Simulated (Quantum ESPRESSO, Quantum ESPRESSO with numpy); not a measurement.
# Carriers in InP (2H polytype, cell built by hand), part 6 of 6

Aim: where do the bands of InP (2H polytype, cell built by hand) have their extrema, how heavy are electrons and holes, and what Seebeck coefficient follows?

Quantum ESPRESSO 7.5; DFT PBEsol, scalar-relativistic, plane waves, GBRV ultrasoft pseudopotentials.

So far. Step 6 (Bands along a path): The path shows a direct gap of 0.67 eV (valence top at Γ, conduction bottom at Γ). Step 8 (Curvature at the band edges): The refined gap is 0.667 eV, within a few meV of the value on the ground-state mesh.

## 9. Transport from the interpolated bands

The bands are interpolated by star functions and summed on a fine mesh. With rigid bands and one relaxation time τ, the Seebeck coefficient is free of τ and the conductivities scale with it.

This step: DFT PBEsol, scalar-relativistic, plane waves, GBRV ultrasoft pseudopotentials (Quantum ESPRESSO with numpy post-processing).

Numbers from this step:

| Item | Value |
| --- | --- |
| hole density-of-states mass at 300 K | 1.14 m_e, all valleys |
| electron density-of-states mass at 300 K | 0.0647 m_e, all valleys; rough where light |
| gap used | 0.6673 eV |

Rigid bands, constant relaxation time; rows that the mesh does not resolve are left out; y agrees with x. Transport, by row, the first 40 of 42 rows:

```csv
T (K),"doping (cm^-3, + holes)",mu - E_VBM (eV),S x (uV/K),S z (uV/K),sigma/tau x (1/(Ω m s)),sigma/tau z (1/(Ω m s)),kappa_e/tau x (W/(m K s)),kappa_e/tau z (W/(m K s)),S² sigma/tau x (W/(m K² s)),S² sigma/tau z (W/(m K² s)),"R_H, B along z (cm³/C)",Lorenz number (1e-8 V²/K²),conductivity mass (m_e),minority/majority carriers,mean S with tau ~ 1/DOS (uV/K)
300,-1.00e21,1.594,-37.8,-40.9,9.32e19,1.04e20,6.88e14,6.97e14,1.33e11,1.73e11,-0.00614,2.38,0.291,5.10e-29,-6.7
300,-3.00e20,1.436,-36,-58.3,3.96e19,2.72e19,3.14e14,2.56e14,5.14e10,9.26e10,-0.0218,2.77,0.238,7.70e-26,31.3
300,-1.00e20,1.248,-36.8,-20.6,1.65e19,1.40e19,1.22e14,1.02e14,2.24e10,5.96e9,-0.0632,2.45,0.18,3.30e-22,4.1
300,-3.00e19,1.058,-30.8,-23.1,6.36e18,7.70e18,4.89e13,5.57e13,6.04e9,4.09e9,-0.21,2.51,0.124,1.70e-18,15.3
300,1.00e17,0.1479,703.4,709.8,4.29e15,2.82e15,2.31e10,1.68e10,2.12e9,1.42e9,104,1.84,0.741,7.80e-9,658.7
300,1.00e18,0.0881,505.1,511.6,4.29e16,2.82e16,2.32e11,1.69e11,1.10e10,7.38e9,10.4,1.85,0.741,7.70e-11,460.6
300,3.00e18,0.0591,410.9,417.5,1.29e17,8.46e16,6.97e11,5.08e11,2.18e10,1.48e10,3.46,1.85,0.741,8.30e-12,366.5
300,1.00e19,0.0258,308.6,315.7,4.29e17,2.82e17,2.35e12,1.71e12,4.09e10,2.82e10,1.03,1.87,0.741,6.90e-13,264.9
300,3.00e19,-0.0087,218.3,226.6,1.28e18,8.50e17,7.26e12,5.30e12,6.12e10,4.37e10,0.333,1.93,0.742,6.10e-14,175.9
300,1.00e20,-0.0598,130.1,141.2,4.18e18,2.86e18,2.58e13,1.91e13,7.07e10,5.70e10,0.0924,2.1,0.754,2.50e-15,90.8
300,3.00e20,-0.1356,74.9,86.8,1.15e19,8.78e18,8.01e13,6.30e13,6.44e10,6.62e10,0.0278,2.34,0.798,4.50e-17,40.6
300,1.00e21,-0.2802,43,49.4,3.52e19,3.19e19,2.50e14,2.27e14,6.51e10,7.79e10,0.00857,2.38,0.827,5.00e-20,27.9
600,-1.00e21,1.578,-74.7,-75.8,9.20e19,9.52e19,1.44e15,1.19e15,5.13e11,5.48e11,-0.00615,2.43,0.303,4.90e-15,12.4
600,-3.00e20,1.405,-76,-101.1,3.79e19,2.93e19,6.48e14,5.83e14,2.19e11,2.99e11,-0.0221,2.98,0.242,4.70e-13,29.1
600,-1.00e20,1.229,-76.2,-53.7,1.61e19,1.37e19,2.66e14,2.46e14,9.33e10,3.96e10,-0.0643,2.82,0.184,4.30e-11,19.7
600,-3.00e19,1.036,-72,-55.3,6.25e18,7.23e18,1.05e14,1.05e14,3.24e10,2.21e10,-0.214,2.66,0.129,5.90e-9,15.1
600,-1.00e19,0.8712,-94.2,-91.3,2.67e18,3.28e18,3.73e13,4.24e13,2.37e10,2.74e10,-0.641,2.26,0.098,4.30e-7,-24.8
600,-1.00e18,0.6668,-240.9,-242.1,3.31e17,4.02e17,3.79e12,4.50e12,1.92e10,2.36e10,-6.38,1.89,0.0794,2.20e-4,-183.4
600,-1.00e17,0.538,-425.3,-428.8,3.51e16,4.24e16,5.41e11,5.74e11,6.35e9,7.80e9,-61.7,2.45,0.0771,0.026,-373.5
600,1.00e17,0.3497,510.3,383.7,5.08e15,4.13e15,1.15e12,1.25e12,1.32e9,6.09e8,-19.8,41.4,0.608,0.027,-616.6
600,1.00e18,0.2319,596.5,611.4,4.03e16,2.92e16,6.04e11,5.53e11,1.43e10,1.09e10,9.13,2.67,0.77,2.80e-4,295.4
600,3.00e18,0.1747,505.3,522.5,1.21e17,8.74e16,1.44e12,1.20e12,3.08e10,2.39e10,3.09,2.08,0.772,3.10e-5,418.8
600,1.00e19,0.1111,402.7,420.3,4.01e17,2.92e17,4.69e12,3.85e12,6.50e10,5.15e10,0.926,2.02,0.773,2.70e-6,345.6
600,3.00e19,0.0504,310.4,328.1,1.20e18,8.77e17,1.41e13,1.16e13,1.15e11,9.44e10,0.306,2.03,0.776,2.80e-7,256.1
600,1.00e20,-0.0251,214.5,232.5,3.91e18,2.95e18,4.79e13,3.96e13,1.80e11,1.59e11,0.0891,2.1,0.785,2.00e-8,161.9
600,3.00e20,-0.1157,140.4,157,1.12e19,9.04e18,1.46e14,1.23e14,2.21e11,2.23e11,0.0285,2.2,0.807,1.10e-9,92.9
600,1.00e21,-0.2714,81.2,91.6,3.50e19,3.22e19,4.73e14,4.38e14,2.31e11,2.70e11,0.00859,2.26,0.828,1.70e-11,52.1
900,-3.00e20,1.363,-117.5,-132.8,3.57e19,2.96e19,9.94e14,8.75e14,4.93e11,5.22e11,-0.0224,3.15,0.251,1.30e-8,33.6
900,-1.00e20,1.189,-119.9,-101.1,1.52e19,1.35e19,4.44e14,4.43e14,2.19e11,1.38e11,-0.0666,3.36,0.192,3.80e-7,28
900,-3.00e19,0.9978,-121.3,-96.9,5.95e18,6.56e18,1.71e14,1.66e14,8.74e10,6.17e10,-0.221,3.05,0.137,1.50e-5,-3.7
900,-1.00e19,0.837,-150.3,-138.1,2.46e18,2.92e18,6.00e13,6.02e13,5.54e10,5.58e10,-0.662,2.56,0.108,3.60e-4,-58.2
900,-3.00e18,0.7005,-221.2,-215,8.41e17,1.01e18,1.90e13,1.94e13,4.12e10,4.69e10,-2.18,2.36,0.0947,0.0068,-139.9
900,-1.00e18,0.6051,-291.6,-290,3.14e17,3.77e17,9.75e12,9.44e12,2.67e10,3.17e10,-6.03,3.2,-,0.066,-222.3
900,-1.00e17,0.5102,-298.2,-324.7,1.10e17,1.29e17,1.27e13,1.11e13,9.76e9,1.36e10,-16,11.6,-,0.71,-318.7
900,1.00e17,0.4829,-244.3,-293.7,8.47e16,9.68e16,1.54e13,1.36e13,5.05e9,8.35e9,-18.8,18.6,-,0.71,-347.1
900,1.00e18,0.3937,229.9,123.6,6.42e16,6.05e16,1.97e13,2.04e13,3.39e9,9.24e8,-7.62,35.2,-,0.072,-425.8
900,3.00e18,0.3133,487.7,469.4,1.23e17,1.01e17,1.19e13,1.35e13,2.93e10,2.23e10,1.5,11.9,0.735,0.0092,-386.9
900,1.00e19,0.2196,456.6,472.9,3.82e17,3.05e17,9.91e12,9.74e12,7.97e10,6.82e10,0.847,3.07,0.791,8.30e-4,46
900,3.00e19,0.1316,370.2,389.9,1.14e18,9.08e17,2.14e13,1.89e13,1.56e11,1.38e11,0.295,2.15,0.798,8.90e-5,258.4
900,1.00e20,0.0283,271.9,291.5,3.74e18,3.04e18,6.82e13,5.97e13,2.77e11,2.59e11,0.0878,2.07,0.803,7.10e-6,209.9
```

Mean of the diagonal. Seebeck coefficient against p-type doping:

```csv
p-type doping (cm^-3),300 K (μV/K),600 K (μV/K),900 K (μV/K)
1.0e17,706,468,-261
1.0e18,507,601,194
3.0e18,413,511,482
1.0e19,311,409,462
3.0e19,221,316,377
1.0e20,134,220,278
3.0e20,78.8,146,195
1.0e21,45.2,84.7,118
```

Density of states against energy, zero at the valence-band maximum; read off at these points:

energy (eV), density of states (states/eV/cell) and a bar:
```
    -1.46       4.49 ##############################
    -1.40       3.68 #########################
    -1.20       2.99 ####################
    -1.00       2.14 ##############
    -0.80       1.56 ##########
    -0.60       1.15 ########
    -0.40       0.82 #####
    -0.20       0.50 ###
     0.00       0.04 
     0.20       0.00 
     0.40       0.00 
     0.60       0.00 
     0.80       0.00 
     1.00       0.01 
     1.20       0.04 
     1.40       0.12 #
     1.60       0.67 ####
     1.80       1.61 ###########
     2.00       2.43 ################
```

The hot, lightly doped rows show conduction by both carriers. Its onset is set by the gap, which a semilocal level does not get right.

Settings: bands on 18×18×8 points, 1203 star functions (5 a point), sums on 105×105×55; no shift of the gap.

The thermal density-of-states mass of electrons, 0.065 mₑ, differs from 0.055 mₑ from the curvature and the valley count: the sum on the mesh is rough for so light a band.

## 10. Outcome

| Item | Value |
| --- | --- |
| gap | 0.667 eV, direct |
| valence-band maximum | Γ |
| conduction-band minimum | Γ |
| electron masses (mₑ) | 0.0516, 0.0571, 0.0571 |
| hole masses along [100], from the top branch down (mₑ) | 1.02, 0.0546, 0.604 |
| hole masses along [001], from the top branch down (mₑ) | 0.995, 0.995, 0.0474 |
| Seebeck coefficient at 300 K, p-type 1e19 cm⁻³ (x, y, z) | 309, 309, 316 µV/K |

**Reading.** InP (2H polytype, cell built by hand) has a direct gap of 0.67 eV at this level, from Γ to Γ, with conductivity masses of 0.055 mₑ (from the curvature) for electrons and 0.74 mₑ (thermal average) for holes. The conduction valley is nearly isotropic. It turns non-parabolic quickly (1.4 per eV), so the mass rises with filling. The valence top is 2-fold degenerate, so holes have several branches whose masses depend on direction. At 1e20 cm⁻³ and 300 K the power factor over τ is larger for holes, by a factor of 3.9; equal relaxation times are assumed, which favours heavy bands. At low doping and high temperature, carriers excited across this gap cut the Seebeck coefficient and raise the Lorenz number. Between 1e17 and 1e18 cm⁻³ the Seebeck coefficient of holes falls by 198 µV/K, the (k/e) ln 10 = 198 µV/K a decade of a non-degenerate gas. The Lorenz number goes from 1.84 there (1.86 for one parabolic band at constant τ) to 2.38 at 1e21 cm⁻³, near the degenerate limit of 2.44, in 1e-8 V²/K². Semilocal functionals usually give gaps that are too small, and light masses that are too light along with them. Spin–orbit coupling is left out, which can shift and split bands of the heavier elements. The cell was built by hand with ideal stacking and relaxed free-standing, without a substrate.

Wall times in the study that this comes from, which may hold more runs than are used here (Quantum ESPRESSO's pw.x, PBEsol, InP, 4 atoms, cutoff 40 Ry), all on 4 MPI ranks of Intel Xeon Platinum 8559C (Emerald Rapids), shared host:

| run | k-mesh | dense mesh | runs | wall time |
| --- | --- | --- | --- | --- |
| SCF | 6×6×4 | – | 2 | 7 to 10 s each |
| cell relaxation | 6×6×4 | – | 1 | 58 s |
| states at fixed density | 18×18×8 | 18×18×8 | 1 | 39 s |
| bands at fixed density | – | – | 3 | 5.5 to 30 s each |

Each time is that of one step. Some steps read the files of earlier runs, which need not all be listed here.

[Launcher and loader lines and one remark on files are left out of these logs.]

[Logs are printed without paths, hosts, clocks, repeated set-up lines and the standing remarks that a program may print on its own settings, such as how far it seeks lower states.]

[Hosts, paths, dates, database ids (printed as entryN), source tags and the programs' standing remarks are cut or masked in the printed files.]
